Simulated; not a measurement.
**WC (Fm-3m): from the cell to its phonons**

Wanted: phonon frequencies of WC (Fm-3m) and what follows from them.

Method: DFT PBEsol, scalar-relativistic, plane waves, PAW.

## 1. Set-up

The structure is cubic, space group Fm-3m (No. 225). The conventional cell has a = 4.385 Å, b = 4.385 Å, c = 4.385 Å, α = 90.00°, β = 90.00°, γ = 90.00°. Nearest to W lie 6 C at 2.19 Å. Nearest to C lie 6 W at 2.19 Å. Farther neighbours are not listed.

Coordinates:

```cif
data_structure
_symmetry_space_group_name_H-M 'Fm-3m'
_symmetry_Int_Tables_number 225
_cell_length_a 4.3854
_cell_length_b 4.3854
_cell_length_c 4.3854
_cell_angle_alpha 90.000
_cell_angle_beta 90.000
_cell_angle_gamma 90.000
_cell_volume 84.34
loop_
_atom_site_label
_atom_site_type_symbol
_atom_site_symmetry_multiplicity
_atom_site_Wyckoff_symbol
_atom_site_fract_x
_atom_site_fract_y
_atom_site_fract_z
_atom_site_occupancy
W1 W 4 a 0.00000 0.00000 0.00000 1
C1 C 4 b 0.50000 0.00000 0.00000 1
```

## 2. Coarse relaxation

A rough relaxation comes first, because large forces or stress need no tight tolerances yet.

The input, input.yaml:

```yaml
crystal:
  lattice:
    - [0.0, 2.192684, 2.192684]
    - [2.192684, 0.0, 2.192684]
    - [2.192684, 2.192684, 0.0]
  atoms:
    - { symbol: W, position: [0.0, 0.0, 0.0] }
    - { symbol: C, position: [0.5, 0.5, 0.5] }
kpoints:
  mp_grid: { grid: [8, 8, 8] }
hamiltonian:
  xc: pbesol
scf:
  occupations: { method: gaussian, width: 0.1 }
output:
  forces: true
  stress: true
  eigenvalues: true
relax:
  adjacent_minimum: "off"
  f_tol: 0.05
  max_steps: 80
  cell: { stress_tol: 0.5 }
```

Command:

```sh
$ dft run input.yaml --threads 4 --pin off --max-ram 7168MiB --backend cpu --events-out ev --progress --plain --runs-dir out
```

Numbers of over 12 decimals in the logs are rounded to 6 here.

The log of the run:

```text
The last accepted step is kept in <dir> (removed where the run ends without a failure and the disk answers)
Engine: dft, aarch64-unknown-linux-gnu
Pseudopotentials: kind: paw
Pseudopotential: W, paw, valence charge 14, recommended cutoff 420 eV (normal), W.paw
Pseudopotential: C, paw, valence charge 4, recommended cutoff 420 eV (normal), C.paw
Functional definition: PBEsol
  exchange = pbesol_x
[...]
--- Relaxed structure (3 steps of the walk, 3 accepted, 1 SCFs on fresh bases) ---
  F+E_penalty+E_count = -10502.81429053 eV   max|allowed force component| = 1.611e-30 eV/Å   (the final SCF, on the basis selected at the relaxed cell)
  cell:  # Å, volume = 20.5430 Å³
    - [0, 2.173759, 2.173759]
    - [2.173759, 0, 2.173759]
    - [2.173759, 2.173759, 0]
  atoms:
    - { symbol: W, position: [0, 0, 0] }
    - { symbol: C, position: [0.5, 0.5, 0.5] }
[key lines of the parts left out:]
SCF converged after 7 iterations
Free energy (F): -10502.814291 eV
Fermi energy:    22.393174 eV
P = ⅓ Tr σ = -0.2726 GPa (-2.726 kbar)
```

It took 1.4 s on 4 threads of Arm Neoverse V2, shared host; peak memory 0.28 GiB; 3.9 s of CPU time.

Step by step:

```tsv
step	energy less that of the first step (eV)	largest force component (eV/Å)	pressure (GPa)	volume (Å³)
1	0.0000	0.0000	-9.79	21.08
2	-0.0148	0.0000	5.08	20.27
3	-0.0183	0.0000	-0.22	20.54
4*	-0.0172	0.0000	-0.27	20.54
```

Relaxation steps marked * repeat the geometry before them on a plane-wave basis chosen anew for their cell, so energy and pressure can jump there.

Forces are held to the 48 operations that the run works with; a distortion that breaks them can't arise in this run.

```tsv
conventional cell, symmetrised	before	after	change
a (Å)	4.385	4.348	-0.9 %
b (Å)	4.385	4.348	-0.9 %
c (Å)	4.385	4.348	-0.9 %
volume (Å³/atom)	10.54	10.27	-2.6 %
```

The relaxed structure:

```xyz
2
Lattice="0.0000 2.1738 2.1738 2.1738 0.0000 2.1738 2.1738 2.1738 0.0000" Properties=species:S:1:pos:R:3 pbc="T T T"
W     0.0000    0.0000    0.0000
C     2.1738    2.1738    2.1738
```

Numbers from this step:

* pressure: -0.2726 GPa
* volume per atom: 10.27 Å³
* gap on the k-mesh: 0 eV

In this step the volume went from 10.54 to 10.27 Å³/atom.

## 3. Relaxation

The cell and atoms are relaxed, since residual forces and stress would shift the frequencies.

input.yaml, the sections that differ from step 2:

```yaml
crystal:
  lattice:
    - [0.0, 2.1737591709, 2.1737591709]
    - [2.1737591709, 0.0, 2.1737591709]
    - [2.1737591709, 2.1737591709, 0.0]
  atoms:
    - { symbol: W, position: [0.0, 0.0, 0.0] }
    - { symbol: C, position: [0.5, 0.5, 0.5] }
kpoints:
  mp_grid: { grid: [16, 16, 16] }
relax:
  adjacent_minimum: "off"
  f_tol: 0.005
  max_steps: 80
  cell: { stress_tol: 0.05 }
# hamiltonian, scf, output: as in step 2
```

The log of the run:

```text
[...]
Crystal: 2 atoms, lattice volume = 20.543 Å³
Basis set: ecut = 420 eV, 411 PW (Γ), exchange–correlation on 48×48×48 points (8 copies of the dense FFT grid, shifted against one another)
Bands: 13, of which v1, the nominal top of the filled ones, is band 9 counted from 1 (8 counted from 0)
Symmetry: 48 space group operations
[...]
k-points: 145 of 4096
[...]
k-point 144: bands = [... 5 lower, 15.8288, 16.1051, 16.1051, 22.8069, 22.8069, 24.6950, 25.9122, 27.4783, ... 4 higher]
--- Relaxed structure (3 steps of the walk, 3 accepted, 1 SCFs on fresh bases) ---
[...]
cell:  # Å, volume = 20.5126 Å³
    - [0, 2.172685, 2.172685]
    - [2.172685, 0, 2.172685]
    - [2.172685, 2.172685, 0]
  atoms:
    - { symbol: W, position: [0, 0, 0] }
    - { symbol: C, position: [0.5, 0.5, 0.5] }
[key lines of the parts left out:]
SCF converged after 7 iterations
Free energy (F): -10502.828185 eV
Fermi energy:    22.335757 eV
P = ⅓ Tr σ = -0.0041 GPa (-0.041 kbar)
```

Run time: 3.7 s. Hardware: 4 threads; peak memory 0.35 GiB.

Little changed from the start: no atom moved by 0.005 Å and no cell edge by 0.1 %.

This step gave:

* pressure: -0.004068 GPa
* volume per atom: 10.26 Å³

In this step the volume went from 10.27 to 10.26 Å³/atom.

## 4. Relaxing to small forces for the phonons

Phonons need a cell at rest on their own settings, so the relaxation is repeated with tight tolerances on forces and stress on the k mesh and occupations of the first response run.

input.yaml, the sections that differ from step 3:

```yaml
crystal:
  lattice:
    - [0.0, 2.1726853743, 2.1726853743]
    - [2.1726853743, 0.0, 2.1726853743]
    - [2.1726853743, 2.1726853743, 0.0]
  atoms:
    - { symbol: W, position: [0.0, 0.0, 0.0] }
    - { symbol: C, position: [0.5, 0.5, 0.5] }
scf:
  occupations: { method: methfessel_paxton, width: 0.15 }
relax:
  adjacent_minimum: "off"
  f_tol: 0.001
  max_steps: 60
  cell: { stress_tol: 0.01 }
# kpoints, hamiltonian, output: as in step 3
```

The log of the run:

```text
[...]
Crystal: 2 atoms, lattice volume = 20.513 Å³
Basis set: ecut = 420 eV, 411 PW (Γ), exchange–correlation on 48×48×48 points (8 copies of the dense FFT grid, shifted against one another)
Bands: 13, of which v1, the nominal top of the filled ones, is band 9 counted from 1 (8 counted from 0)
Symmetry: 48 space group operations
[...]
k-points: 145 of 4096
[...]
k-point 144: bands = [... 5 lower, 15.8301, 16.1065, 16.1065, 22.8087, 22.8087, 24.6969, 25.9143, 27.4806, ... 4 higher]
--- Relaxed structure (3 steps of the walk, 3 accepted, 1 SCFs on fresh bases) ---
[...]
cell:  # Å, volume = 20.5111 Å³
    - [0, 2.172632, 2.172632]
    - [2.172632, 0, 2.172632]
    - [2.172632, 2.172632, 0]
  atoms:
    - { symbol: W, position: [0, 0, 0] }
    - { symbol: C, position: [0.5, 0.5, 0.5] }
[key lines of the parts left out:]
SCF converged after 3 iterations
Free energy (F): -10502.825610 eV
Fermi energy:    22.342013 eV
P = ⅓ Tr σ = 0.0004 GPa (0.004 kbar)
```

Elapsed: 3.2 s, on 4 threads; peak memory 0.35 GiB; 11 s of CPU time.

Little changed from the start: no atom moved by 0.005 Å and no cell edge by 0.1 %.

This step gave:

```
pressure : 3.92e-4 GPa
```

The forces vanish by symmetry and the pressure is 0.000 GPa, within the tolerances set. The cell now holds 10.26 Å³/atom.

## 5. Zone-centre response

The zone centre comes first: it holds the modes that light can see, as far as symmetry allows. No field response is asked, since the mesh shows no gap.

input.yaml, the sections that differ from step 4:

```yaml
crystal:
  lattice:
    - [0.0, 2.1726318679, 2.1726318679]
    - [2.1726318679, 0.0, 2.1726318679]
    - [2.1726318679, 2.1726318679, 0.0]
  atoms:
    - { symbol: W, position: [0.0, 0.0, 0.0] }
    - { symbol: C, position: [0.5, 0.5, 0.5] }
output:
  eigenvalues: true
phonons:
  method: dfpt
# kpoints, hamiltonian, scf: as in step 4
# relax: removed
```

The log of the run:

```text
[...]
Crystal: 2 atoms, lattice volume = 20.511 Å³
Basis set: ecut = 420 eV, 411 PW (Γ), exchange–correlation on 48×48×48 points (8 copies of the dense FFT grid, shifted against one another)
Bands: 13, of which v1, the nominal top of the filled ones, is band 9 counted from 1 (8 counted from 0)
Symmetry: 48 space group operations
k-points: 349 of 4096 (irreducible under 8 space group operations, time reversal used)
[...]
SCF iter   1: F=—  HF=-10502.827429 eV  |F-HF|=—  |Δ(HF+E_count)|=         —  Δρ=6.87e-3  dr2=8.32e-3  ethr=1.77e-3  ⟨swp⟩=5.0  Hψ=49198  notcnv=0  defer=236
[...]
SCF iter   7: F=-10502.825610 eV  HF=-10502.825610 eV  |F-HF|=9.09e-12  |Δ(HF+E_count)|=  2.36e-11  S|Δr|=    0.00e0  Δρ=2.71e-7  dr2=7.04e-12  ethr=1.00e-12  ⟨swp⟩=10.0  Hψ=28566  notcnv=0
SCF 1 converged in 7 iterations: F = -10502.825610 eV  dr2 = 7.04e-12
[...]
DFPT response loops at Γ: preconditioner auto → Kerker (q_TF=auto, 2.670 Å⁻¹) (partly filled bands, converged f_vac=0.000); β = 1.00, the filter's whole step (`scf.mixing.beta` (0.50) is not read by the response loops under this deck's `scf.mixing.preconditioner`; to damp them name `kerker` or `kerker_dos`, under which they read `scf.mixing.beta`, and type it under 1.00, their step now; both keys bind the ground state too); Broyden in place of MSR1
SCF converged after 7 iterations
[...]
Free energy (F): -10502.825610 eV
[...]
Internal energy: -10502.825172 eV  (E = F + TS)
E sigma→0 (E₀):  -10502.825501 eV
Entropy (-TS):   -0.000438 eV (-0.219 meV/atom)
Fermi energy:    22.342013 eV
[...]
--- Band table (eV; the first three rows and the last of 349) ---
  k-point 0: bands = [... 5 lower, 19.4296, 19.4296, 19.4296, 21.2272, 21.2272, 21.2272, 21.2989, 21.2989, ... 4 higher]
  k-point 1: bands = [... 5 lower, 19.0203, 19.3434, 19.3434, 20.2416, 20.2416, 21.4101, 22.5940, 22.5940, ... 4 higher]
  k-point 2: bands = [... 5 lower, 18.1237, 18.6345, 18.6345, 20.1523, 20.1523, 21.7111, 24.0506, 24.0506, ... 4 higher]
  k-point 348: bands = [... 5 lower, 15.8301, 16.1065, 16.1065, 22.8087, 22.8087, 24.6969, 25.9143, 27.4806, ... 4 higher]
--- Phonons (Γ-DFPT): 2 representative perturbations + reference, on 349 of 4096 k-points (Σ response iterations 6) ---
  k mesh reduced under 8 symmetry operations, with k and −k counted as one. Each operation leaves every solved perturbation unchanged. A smaller set is not used because it would not reduce the number of displacements times k-points to solve
  ASR residual: 1.393e-4 → 0.000e0 eV/Å²; symmetrization residual: 5.670e-7 eV/Å²
  ASR residual per site (eV/Å²): 5.34e-5 1.39e-4
  Γ frequencies (cm⁻¹): 0.00 0.00 0.00 413.03 413.03 413.03
  non-analytic LO–TO correction: not included (Born effective charges unavailable; polar crystals: no LO–TO splitting at Γ)
```

Elapsed: 8.2 s, on 4 threads; peak memory 0.57 GiB; 29 s of CPU time.

This step gave:

- sum-rule residual before enforcement: 1.39e-4 eV/Å²
- point group: m-3m
- highest optical mode at the zone centre (no LO-TO term): 413.0 cm⁻¹
- lowest optical zone-centre mode: 413.0 cm⁻¹

Patterns of degenerate modes are one choice out of their space. The modes at Γ (shares of kinetic energy by element, %):

```tsv
mode	frequency (cm⁻¹)	symmetry	W %	C %
1	0.0	acoustic	94	6
2	0.0	acoustic	94	6
3	0.0	acoustic	94	6
4	413.0	T1u	6	94
5	413.0	T1u	6	94
6	413.0	T1u	6	94
```

Displacements in mode 5 (413.0 cm⁻¹), the largest set to 1:
```
W1   0.00 -0.07  0.00
C2   0.00  1.00  0.00
```

Before it was imposed, the acoustic sum rule was missed by 1.4e-4 eV/Å². Small misses are needed for a sound result but don't prove that mesh and cutoff are converged. The lowest optical mode is real, 413 cm⁻¹.

(Part 1 of 2 ends here.)

[Logs are printed without paths, hosts, clocks, repeated set-up lines and the standing remarks that a program may print on its own settings, such as how far it seeks lower states.]

[Hosts, paths, dates, database ids (printed as entryN), source tags and the programs' standing remarks are cut or masked in the printed files.]
